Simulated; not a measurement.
# Lattice dynamics of KBr(001) slab, 2 layers

Task: relax KBr(001) slab, 2 layers, then find its harmonic phonons.

Calculated with an electronic-structure code; DFT LDA, scalar-relativistic, plane waves, PAW; PAW set soft_1.

**1. The structure**

The cell holds 4 atoms: 2 Br and 2 K. Cell: a = 4.667 Å, b = 4.667 Å, c = 16.300 Å, α = 90.0°, β = 90.0°, γ = 90.0°. Vacuum lies along c.

**2. Bringing the structure to rest**

Harmonic phonons are second derivatives at a point where the forces vanish, and they are wanted at zero stress, so atoms and cell are relaxed first.

The program solves this slab on a cell height of its own, 30.4 Å, in place of the one typed.

input.yaml reads:

```yaml
crystal:
  lattice:
    - [3.3, 3.3, 0.0]
    - [-3.3, 3.3, 0.0]
    - [0.0, 0.0, 16.3]
  atoms:
    - { symbol: Br, position: [0.5, 0.5, 0.398773] }
    - { symbol: Br, position: [0.0, 0.0, 0.601227] }
    - { symbol: K, position: [0.0, 0.0, 0.398773] }
    - { symbol: K, position: [0.5, 0.5, 0.601227] }
  periodic: [true, true, false]
kpoints:
  mp_grid: { grid: [4, 4, 1] }
hamiltonian:
  xc: lda
  pseudopotentials: { kind: paw, paw: { folder: soft_1 }, xc_functional: pbe }
scf:
  occupations: { method: gaussian, width: 0.02 }
output:
  forces: true
  stress: true
  eigenvalues: true
  write_density: true
  write_potential: true
  elf: true
  volumetric_format: npy
relax:
  adjacent_minimum: "off"
  f_tol: 0.005
  max_steps: 80
  cell: { stress_2d_tol: 0.02 }
```

Command:

```
$ dft run input.yaml --threads 8 --pin off --max-ram 16384MiB --backend cpu --events-out ev --progress --plain --runs-dir out
```

Numbers of over 12 decimals in the logs are rounded to 6 here.

The log of the run:

```text
Warning: crystal.periodic: the lattice vector that does not repeat stood 0.000° off the slab's normal, 16.300 Å along it as the deck builds it. The run solves the slab on a vector along the normal, 30.400 Å long, with every atom where it was (on the deck's vector they left 13.00 Å outside them, and the widest stretch free of ions among them is 3.30 Å). A fractional position that the run reports is one of the run's ce [...]
crystal.periodic: the lattice vector that does not repeat stood 0.000° off the slab's normal, 16.300 Å along it as the deck builds it. The run solves the slab on a vector along the normal, 30.400 Å long, with every atom where it was (on the deck's vector they left 13.00 Å outside them, and the widest stretch free of ions among them is 3.30 Å). A fractional position that the run reports is one of the run's cell, which [...]
Engine: dft, x86_64-unknown-linux-gnu
Pseudopotentials: kind: paw
Pseudopotential: Br, paw, valence charge 7, recommended cutoff 420 eV (normal), soft_1/Br.paw
Pseudopotential: K, paw, valence charge 9, recommended cutoff 420 eV (normal), soft_1/K.paw
Functional definition: SPW92
  exchange = slater_x
  correlation = pw_c
Crystal: 4 atoms, lattice volume = 662.112 Å³
Basis set: ecut = 420 eV, 12853 PW (Γ)
Bands: 20, of which v1, the nominal top of the filled ones, is band 16 counted from 1 (15 counted from 0)
Symmetry: 16 space group operations
Space group: P4/nmm (ITA 129), of the structure as read, at distance tolerance 8.7e-5 Å
k-points: 6 of 16
Non-local potential: Br, projectors of the file, l = 0: 2, l = 1: 2, l = 2: 2
Non-local potential: K, projectors of the file, l = 0: 3, l = 1: 2, l = 2: 2
PAW form: soft (Blöchl's): semilocal exchange-correlation on the pseudo side does not see the compensation charge
PAW frozen core: Br, regenerated for the run's functional, and the local potential with it (the file was generated under x = pbe(κ = 0.804, μ = 0.219515), c = pbe(β = 0.066725))
PAW frozen core: K, regenerated for the run's functional, and the local potential with it (the file was generated under x = pbe(κ = 0.804, μ = 0.219515), c = pbe(β = 0.066725))
PAW one-centre angular grid: Br, 110 points (default); XC on 64 Gauss nodes
PAW one-centre angular grid: K, 110 points (default); XC on 64 Gauss nodes
Initial density: superposition of atomic densities (neutral atoms: chi_scale 0, normalization atom)
Initial wavefunctions: pseudopotential atomic-orbital guess
Functional: x = slater, c = lda
SCF iter   1: F=—  HF=-8387.566842 eV  |F-HF|=—  |Δ(HF+E_count)|=         —  Δρ=9.73e-3  dr2=2.12e0  ethr=3.10e-3  ⟨swp⟩=15.2  Hψ=1076  notcnv=0
preconditioner: auto → Resta (q_TF=auto, 1.647 Å⁻¹)  ε∞=1.3  [insulator: Δε(μ)=5.255 eV  Ē_g=13.440 eV  σ=0.020 eV  W_gap=1.00  n_scr=50 (ndim 8)  ℏωp=7.6 eV  f_vac=0.703  D(μ)=0.00/eV (n_scr^D=0)  ε∞_Penn≈1.3  vacuum switching on, ρ_ref=1.3e-2 e/Å³]
SCF iter   2: F=—  HF=-8386.768485 eV  |F-HF|=—  |Δ(HF+E_count)|=   7.98e-1  Δρ=3.54e-3  dr2=1.25e-1  ethr=3.10e-3  ⟨swp⟩=3.3  Hψ=340  notcnv=0
SCF iter   3: F=—  HF=-8386.748932 eV  |F-HF|=—  |Δ(HF+E_count)|=   1.96e-2  Δρ=1.44e-3  dr2=2.34e-2  ethr=3.90e-4  ⟨swp⟩=3.0  Hψ=180  notcnv=0
SCF iter   4: F=—  HF=-8386.750585 eV  |F-HF|=—  |Δ(HF+E_count)|=   1.65e-3  Δρ=2.10e-4  dr2=8.54e-4  ethr=7.33e-5  ⟨swp⟩=5.3  Hψ=255  notcnv=0
SCF iter   5: F=—  HF=-8386.750440 eV  |F-HF|=—  |Δ(HF+E_count)|=   1.45e-4  Δρ=8.51e-5  dr2=4.32e-5  ethr=2.67e-6  ⟨swp⟩=3.0  Hψ=254  notcnv=0
SCF iter   6: F=—  HF=-8386.750595 eV  |F-HF|=—  |Δ(HF+E_count)|=   1.55e-4  Δρ=1.72e-5  dr2=1.16e-6  ethr=1.35e-7  ⟨swp⟩=2.7  Hψ=212  notcnv=0
SCF iter   7: F=-8386.750596 eV  HF=-8386.750596 eV  |F-HF|=4.35e-9  |Δ(HF+E_count)|=   8.95e-7  Δρ=2.43e-6  dr2=3.89e-8  ethr=3.13e-10  ⟨swp⟩=17.8  Hψ=1299  notcnv=0
SCF 1 converged in 7 iterations: F = -8386.750596 eV  dr2 = 3.89e-8
  greatest PAW one-centre occupation: 0.985 electrons in one spin orbital (limit 2), on the K atom at site 3 (counted from 0), in its partial waves of l = 0
relax step   1: F+E_penalty+E_count = -8386.75059566 eV  Δ(F+E_penalty+E_count) = +0.000e0 eV  max|allowed force component| = 1.902e-1 eV/Å  Δτ_max = 0.0000 Å  P = -1.595 N/m  Ω = 662.112 Å³  fix = [c, alpha, beta]  reactions: c +0.000 N/m  (7 SCF iters, dr2 threshold 1.00e-7 eV, accepted)
Crystal: 4 atoms, lattice volume = 641.770 Å³
Basis set: ecut = 420 eV, 12557 PW (Γ)
Initial density: handed on by an earlier stage of this run
Initial wavefunctions: those handed on with the density
iter 1 solved again at ethr=9.91e-6 eV; its pass at ethr=3.10e-3 eV (dr2=3.17e-3 eV) is discarded
SCF iter   1: F=—  HF=-8386.830014 eV  |F-HF|=—  |Δ(HF+E_count)|=         —  Δρ=6.54e-4  dr2=3.48e-3  ethr=9.91e-6  ⟨swp⟩=3.0  Hψ=984  notcnv=0
preconditioner: auto → Resta (q_TF=auto, 1.655 Å⁻¹)  ε∞=1.3  [insulator: Δε(μ)=4.391 eV  Ē_g=13.195 eV  σ=0.020 eV  W_gap=1.00  n_scr=52 (ndim 8)  ℏωp=7.8 eV  f_vac=0.757  D(μ)=0.00/eV (n_scr^D=0)  ε∞_Penn≈1.3  vacuum switching on, ρ_ref=1.3e-2 e/Å³]
SCF iter   2: F=—  HF=-8386.830737 eV  |F-HF|=—  |Δ(HF+E_count)|=   7.23e-4  Δρ=2.68e-4  dr2=3.52e-4  ethr=9.91e-6  ⟨swp⟩=3.5  Hψ=218  notcnv=0
SCF iter   3: F=—  HF=-8386.831555 eV  |F-HF|=—  |Δ(HF+E_count)|=   8.18e-4  Δρ=1.26e-4  dr2=7.60e-5  ethr=1.10e-6  ⟨swp⟩=3.7  Hψ=245  notcnv=0
SCF iter   4: F=—  HF=-8386.831835 eV  |F-HF|=—  |Δ(HF+E_count)|=   2.79e-4  Δρ=1.92e-5  dr2=2.38e-6  ethr=2.38e-7  ⟨swp⟩=3.8  Hψ=256  notcnv=0
iter 5 did not close the SCF: its close was put off until two iterations running show no level that it waits for move by more than its bar (scf_convergence_deferred on its scf_iter line)
SCF iter   5: F=-8386.831834 eV  HF=-8386.831834 eV  |F-HF|=3.90e-8  |Δ(HF+E_count)|=   3.78e-7  Δρ=4.30e-6  dr2=8.95e-8  ethr=1.25e-9  ⟨swp⟩=16.0  Hψ=1218  notcnv=0
SCF iter   6: F=-8386.831834 eV  HF=-8386.831834 eV  |F-HF|=6.28e-10  |Δ(HF+E_count)|=   4.48e-8  Δρ=8.20e-7  dr2=3.86e-9  ethr=2.80e-10  ⟨swp⟩=8.0  Hψ=961  notcnv=0
SCF 2 converged in 6 iterations: F = -8386.831834 eV  dr2 = 3.86e-9
relax step   2: F+E_penalty+E_count = -8386.83183423 eV  Δ(F+E_penalty+E_count) = -8.124e-2 eV  max|allowed force component| = 7.224e-2 eV/Å  Δτ_max = 0.0841 Å  P = -1.155 N/m  Ω = 641.770 Å³  energy of the carried Pulay correction = +2.966e-4 eV  fix = [c, alpha, beta]  reactions: c +0.000 N/m  (6 SCF iters, dr2 threshold 4.00e-7 eV, accepted)
Crystal: 4 atoms, lattice volume = 594.771 Å³
Basis set: ecut = 420 eV, 11717 PW (Γ)
iter 1 solved again at ethr=3.65e-5 eV; its pass at ethr=3.10e-3 eV (dr2=1.17e-2 eV) is discarded
[...]
SCF iter   3: F=—  HF=-8386.883909 eV  |F-HF|=—  |Δ(HF+E_count)|=   1.26e-4  Δρ=1.35e-4  dr2=1.72e-4  ethr=2.97e-6  ⟨swp⟩=2.3  Hψ=235  notcnv=0
SCF iter   4: F=—  HF=-8386.884068 eV  |F-HF|=—  |Δ(HF+E_count)|=   1.59e-4  Δρ=2.62e-5  dr2=7.48e-6  ethr=5.36e-7  ⟨swp⟩=3.2  Hψ=261  notcnv=0
SCF iter   5: F=-8386.884069 eV  HF=-8386.884069 eV  |F-HF|=3.84e-8  |Δ(HF+E_count)|=   1.03e-6  Δρ=8.00e-6  dr2=3.10e-7  ethr=1.25e-9  ⟨swp⟩=14.5  Hψ=1322  notcnv=0
SCF 3 converged in 5 iterations: F = -8386.884069 eV  dr2 = 3.10e-7
relax step   3: F+E_penalty+E_count = -8386.88406921 eV  Δ(F+E_penalty+E_count) = -5.223e-2 eV  max|allowed force component| = 6.334e-2 eV/Å  Δτ_max = 0.0459 Å  P = +0.256 N/m  Ω = 594.771 Å³  energy of the carried Pulay correction = +1.019e-3 eV  fix = [c, alpha, beta]  reactions: c +0.000 N/m  (5 SCF iters, dr2 threshold 4.00e-7 eV, accepted)
[...]
relax step   4: F+E_penalty+E_count = -8386.88644450 eV  Δ(F+E_penalty+E_count) = -2.375e-3 eV  max|allowed force component| = 4.187e-2 eV/Å  Δτ_max = 0.0393 Å  P = +0.005 N/m  Ω = 600.293 Å³  energy of the carried Pulay correction = +9.311e-4 eV  fix = [c, alpha, beta]  reactions: c +0.000 N/m  (6 SCF iters, dr2 threshold 2.51e-7 eV, accepted)
[...]
relax step   5: F+E_penalty+E_count = -8386.88708628 eV  Δ(F+E_penalty+E_count) = -6.418e-4 eV  max|allowed force component| = 3.091e-2 eV/Å  Δτ_max = 0.0247 Å  P = +0.016 N/m  Ω = 600.188 Å³  energy of the carried Pulay correction = +9.328e-4 eV  fix = [c, alpha, beta]  reactions: c +0.000 N/m  (6 SCF iters, dr2 threshold 1.10e-7 eV, accepted)
[...]
relax step   6: F+E_penalty+E_count = -8386.88769561 eV  Δ(F+E_penalty+E_count) = -6.093e-4 eV  max|allowed force component| = 1.912e-3 eV/Å  Δτ_max = 0.0178 Å  P = -0.006 N/m  Ω = 601.210 Å³  energy of the carried Pulay correction = +9.166e-4 eV  fix = [c, alpha, beta]  reactions: c +0.000 N/m  (6 SCF iters, dr2 threshold 5.97e-8 eV, accepted)
Initial wavefunctions: pseudopotential atomic-orbital guess (no wavefunctions were taken with the density)
iter 1 solved again at ethr=1.05e-6 eV; its pass at ethr=3.10e-3 eV (dr2=3.36e-4 eV) is discarded
SCF iter   1: F=—  HF=-8386.886902 eV  |F-HF|=—  |Δ(HF+E_count)|=         —  Δρ=3.33e-5  dr2=7.53e-7  ethr=1.05e-6  ⟨swp⟩=4.3  Hψ=1382  notcnv=0
eigensolver tolerance schedule: the retry pair's looser diagonalisation over-reported the residual by 445.29 of it (diagonalisation noise at 0.18 of the residual, at the tolerance the schedule requests for it); recorded, not acted on — ethr = c·dr2/N_el stays at c = 1.0e-1
preconditioner: auto → Resta (q_TF=auto, 1.673 Å⁻¹)  ε∞=1.4  [insulator: Δε(μ)=4.469 eV  Ē_g=13.203 eV  σ=0.020 eV  W_gap=1.00  n_scr=52 (ndim 8)  ℏωp=8.0 eV  f_vac=0.757  D(μ)=0.00/eV (n_scr^D=0)  ε∞_Penn≈1.4  vacuum switching on, ρ_ref=1.3e-2 e/Å³]
SCF iter   2: F=—  HF=-8386.886937 eV  |F-HF|=—  |Δ(HF+E_count)|=   3.42e-5  Δρ=1.69e-5  dr2=1.89e-7  ethr=2.35e-9  ⟨swp⟩=3.5  Hψ=294  notcnv=0
SCF iter   3: F=—  HF=-8386.886937 eV  |F-HF|=—  |Δ(HF+E_count)|=   2.12e-7  Δρ=1.23e-6  dr2=1.45e-8  ethr=5.90e-10  ⟨swp⟩=2.2  Hψ=195  notcnv=0
SCF iter   4: F=—  HF=-8386.886937 eV  |F-HF|=—  |Δ(HF+E_count)|=   4.97e-9  Δρ=2.59e-7  dr2=2.25e-10  ethr=4.52e-11  ⟨swp⟩=3.7  Hψ=255  notcnv=0
SCF iter   5: F=—  HF=-8386.886937 eV  |F-HF|=—  |Δ(HF+E_count)|=  1.64e-10  Δρ=1.08e-7  dr2=3.72e-11  ethr=1.00e-12  ⟨swp⟩=2.0  Hψ=199  notcnv=0
SCF iter   6: F=—  HF=-8386.886937 eV  |F-HF|=—  |Δ(HF+E_count)|=  6.18e-11  Δρ=2.70e-8  dr2=6.40e-12  ethr=1.00e-12  ⟨swp⟩=1.2  Hψ=121  notcnv=0
SCF iter   7: F=-8386.886937 eV  HF=-8386.886937 eV  |F-HF|=2.00e-11  |Δ(HF+E_count)|=  7.28e-12  Δρ=6.52e-9  dr2=3.26e-13  ethr=1.00e-12  ⟨swp⟩=9.3  Hψ=749  notcnv=0
SCF 7 converged in 7 iterations: F = -8386.886937 eV  dr2 = 3.26e-13
relax step   7: F+E_penalty+E_count = -8386.88693681 eV  Δ(F+E_penalty+E_count) = +7.588e-4 eV  max|allowed force component| = 1.883e-3 eV/Å  Δτ_max = 0.0000 Å  P = -0.009 N/m  Ω = 601.210 Å³  fix = [c, alpha, beta]  reactions: c +0.000 N/m  stress off target by 8.61e-3 N/m on what of the cell is left free  SCF on the basis re-selected at this cell (its energy is not comparable with the rows above)  (7 SCF iters)
basis re-selected at this cell: Δ(F+E_penalty+E_count) = +7.588e-4 eV, ΔP = -0.002 N/m vs the last step (what re-selecting the basis moved, of the pressure what is left beyond the Pulay correction that the steps carried, after the strain that the cell walked since its last selection, with what the two solves' SCF thresholds leave and, on support functions, any second-order correction that the steps lacked; it is no measure of the basis error at this ecutwfc). The dense FFT grid was sized anew with the basis: this SCF ran on 30×30×216 points, the steps before it on 32×32×216, so part of this shift can come from that change (see relax.cell in the input reference). [rest of the remark cut]
WARN: The output density's exchange-correlation potential varies sharply where the density is thin. Do not read a vacuum level from v_tot or v_xc, or from such a field of the output density. On a cell that repeats whose density bears no net charge and no dipole along the vacuum's axis use v_es (v_loc + v_h of the components); under efield.dipole_correction with no amplitude use v_es + v_field, which holds any externa [...]
SCF converged after 7 iterations
Free energy (F): -8386.886937 eV
Harris-Foulkes:  -8386.886937 eV  (|F-HF|=2.00e-11)
Internal energy: -8386.886937 eV  (E = F + TS)
E sigma→0 (E₀):  -8386.886937 eV
Fermi energy:    -3.961590 eV
--- Per-component energies (eV) ---
  E_band       = -497.532852
  E_kinetic    = 775.849611
  E_local      = -28228.749218  (includes V_loc(G=0)·N_el)
  E_nonlocal   = 137.490971
  E_hartree    = 13720.912224
  E_xc         = -657.898777
  E_vxc        = -549.572467  (∫ρ·V_xc dr)
  E_paw        = -5938.860008  (= ΣΔE_a)
  E_vpaw       = -74.376162  (= ΣTr[D̂ρ^β])
  E_aug_tail   = -0.000008  (compensation charges beyond the density's cutoff)
  E_ewald      = 11803.440246
  E_core_change = 0.928023  (= ΣΔE_core)
  E_smearing   = -0.000000  (= −TS)
  E_closure    = -0.000000  (closes the sum)
  Σ components = -8386.886937   (vs F -8386.886937, Δ=0.00e0)
--- Forces (eV/Å), atoms counted from 1 ---
  atom   1  Br     0.00000000    -0.00000000     0.00035146
  atom   2  Br     0.00000000     0.00000000    -0.00035146
  atom   3  K      0.00000000     0.00000000     0.00188281
  atom   4  K      0.00000000    -0.00000000    -0.00188281
  max |Σ_I F_I| component: 1.19e-22 eV/Å
--- 2D stress c σ (N/m, compression-positive) ---
       -0.008607       0.000000       0.000000
        0.000000      -0.008607       0.000000
        0.000000       0.000000       0.000000
  P = ½ c Tr σ = -0.0086 N/m
--- Band table (eV; the first three rows and the last of 6) ---
  k-point 0: bands = [... 12 lower, -6.3511, -6.3511, -6.1963, -6.1963, -1.7269 (-1.7269°), -0.8543 (-0.8547°), -0.4977, 0.0299]
  k-point 1: bands = [... 12 lower, -6.6425, -6.4782, -6.4345, -6.3763, -0.9284 (-0.9284°), -0.4515 (-0.4518°), 0.3633, 0.5163]
  k-point 2: bands = [... 12 lower, -6.5719, -6.5719, -6.5675, -6.5675, 0.3753, 0.3753, 0.5501, 0.5501]
  k-point 5: bands = [... 12 lower, -6.6566, -6.6566, -6.4892, -6.4892, -0.1421, -0.1421, 1.2370, 1.2370]
  ° read free of the cell's end (the report's vacuum.weakly_bound_levels)
--- Relaxed structure (6 steps of the walk, 6 accepted, 1 SCFs on fresh bases) ---
  F+E_penalty+E_count = -8386.88693681 eV   max|allowed force component| = 1.883e-3 eV/Å   (the final SCF, on the basis selected at the relaxed cell)
  cell:  # Å, volume = 601.2103 Å³
    - [3.144571, 3.144571, 0.0]
    - [-3.144571, 3.144571, 0.0]
    - [0.0, 0.0, 30.4000004]
  atoms:
    - { symbol: Br, position: [0.5, 0.5, 0.215057] }
    - { symbol: Br, position: [0, 0, 0.321127] }
    - { symbol: K, position: [0, 0, 0.216959] }
    - { symbol: K, position: [0.5, 0.5, 0.319225] }
```

Run time: 7.1 s. Hardware: 8 threads of AMD EPYC 7B13 (Zen 3), shared host; peak memory 0.87 GiB; 47 s of CPU time.

The steps of the relaxation:

```
step  energy less that of the first step (eV)  largest force component (eV/Å)  volume (Å³)
   1                                   0.0000                          0.1902       662.11
   2                                  -0.0812                          0.0722       641.77
   3                                  -0.1335                          0.0633       594.77
   4                                  -0.1358                          0.0419       600.29
   5                                  -0.1365                          0.0309       600.19
   6                                  -0.1371                          0.0019       601.21
  7*                                  -0.1363                          0.0019       601.21
```

Relaxation steps marked * repeat the geometry before them on a plane-wave basis chosen anew for their cell, so energy and pressure can jump there.

The run keeps the 16 symmetry operations that it works with, so distortions that break them were not tested.

```
cell as run  before  after  change
      a (Å)   4.667  4.447  -4.7 %
      b (Å)   4.667  4.447  -4.7 %
```

The atoms that moved most (Å, along periodic axes as changes of fractional coordinates times the final cell, across vacuum about the mean position):

```
atom     dx     dy      dz  length
  K3  0.000  0.000   0.096   0.096
  K4  0.000  0.000  -0.096   0.096
 Br2  0.000  0.000  -0.038   0.038
 Br1  0.000  0.000   0.038   0.038
```

The relaxed structure:

```xyz
4
Lattice="3.1446 3.1446 0.0000 -3.1446 3.1446 0.0000 0.0000 0.0000 30.4000" Properties=species:S:1:pos:R:3
Br    0.0000    3.1446    6.5377
Br    0.0000    0.0000    9.7623
K     0.0000    0.0000    6.5956
K     0.0000    3.1446    9.7044
```

A gap read on the k-mesh alone can miss the band edges.

Numbers from this step:

```yaml
gap_on_the_k_mesh: 4.469 eV
direct_gap_on_mesh: 4.469 eV
area_per_atom: 4.944 Å²
```

Valence density in the ac plane at fractional y = 0.000, with atoms of Br and K within 0.2 Å of it. It is the smooth field of the valence electrons, not physical close to the nuclei.

Ten steps, logarithmic in the rise over the least value, from '0' (0.0 e/Å³) to '9' (3.3 e/Å³), each cell a mean:
```
00000000000000
00000000000000
00000000000000
00000000000000
00000000000000
00000000000000
00000000000000
00000000000000
00000000000000
00000000000000
00000000000000
00000000000000
00000000000000
00000000000000
10000000000001
66542100123566
67753211124676
44321000011234
99742111113689
76521000001357
00000000000000
00000000000000
00000000000000
00000000000000
```
Columns run along a (4.4 Å), rows up along c (30.4 Å). Atoms in or near the plane, at fractional coordinates: Br at (0.00, 0.32), K at (0.00, 0.22).

ELF in the ac plane at fractional y = 0.000, with atoms of Br and K within 0.2 Å of it. It is the smooth field of the valence electrons, not physical close to the nuclei.

Ten even steps from '_' (0.00) to '@' (0.85), each cell a mean:
```
____________________________
____________________________
____________________________
____________________________
____________________________
____________________________
____________________________
____________________________
____________________________
____________________________
____________________________
____________________________
____________________________
____________________________
------::..__________..::----
%%@@@@%%**--____..==##%%@@%%
==**@@@@%%==____..**%%@@@@++
++==--::..__________::--====
%%@@@@++..__________::##@@@@
####++::______________--**##
____________________________
____________________________
____________________________
____________________________
```
Columns run along a (4.4 Å), rows up along c (30.4 Å). Atoms in or near the plane, at fractional coordinates: Br at (0.00, 0.32), K at (0.00, 0.22).

Electrostatic potential energy in the ac plane at fractional y = 0.000, with atoms of Br and K within 0.2 Å of it. With pseudopotentials it is smooth inside the atoms' cores, unlike the true potential.

Values in eV, 24 rows by 14 columns, each cell a mean:
```
  0   0   0   0   0   0   0   0   0   0   0   0   0   0
  0   0   0   0   0   0   0   0   0   0   0   0   0   0
  0   0   0   0   0   0   0   0   0   0   0   0   0   0
  0   0   0   0   0   0   0   0   0   0   0   0   0   0
  0   0   0   0   0   0   0   0   0   0   0   0   0   0
  0   0   0   0   0   0   0   0   0   0   0   0   0   0
  0   0   0   0   0   0   0   0   0   0   0   0   0   0
  0   0   0   0   0   0   0   0   0   0   0   0   0   0
  0   0   0   0   0   0   0   0   0   0   0   0   0   0
  0   0   0   0   0   0   0   0   0   0   0   0   0   0
  0   0   0   0   0   0   0   0   0   0   0   0   0   0
  0   0   0   0   0   0   0   0   0   0   0   0   0   0
  0   0   0   0   0   0   0   0   0   0   0   0   0   0
  0   0   0   0   0   0   0   0   0   0   0   0   0   0
  0   0   0   0   0   0   0   0   0   0   0   0   0   0
-14 -13  -8  -2   0   0   0   0   0   0  -1  -4 -11 -14
-24 -23 -19  -6  -1   0   0   0   0   0  -2 -12 -21 -23
 -5  -4  -2  -1  -1   0   0   0   0   0  -1  -2  -3  -4
-25 -24 -20  -8  -3  -1   0   0  -1  -2  -4 -13 -22 -24
-14 -12  -8  -4  -2  -1   0   0   0  -1  -2  -5 -10 -13
 -1  -1  -1  -1   0   0   0   0   0   0   0  -1  -1  -1
  0   0   0   0   0   0   0   0   0   0   0   0   0   0
  0   0   0   0   0   0   0   0   0   0   0   0   0   0
  0   0   0   0   0   0   0   0   0   0   0   0   0   0
```
Columns run along a (4.4 Å; values clipped at the 3rd and 97th percentile), rows up along c (30.4 Å). Atoms in or near the plane, at fractional coordinates: Br at (0.00, 0.32), K at (0.00, 0.22).

(Part 1 of 2 ends here.)

[Logs are printed without paths, hosts, clocks, repeated set-up lines and the standing remarks that a program may print on its own settings, such as how far it seeks lower states.]

[Hosts, paths, dates, database ids (printed as entryN), source tags and the programs' standing remarks are cut or masked in the printed files.]
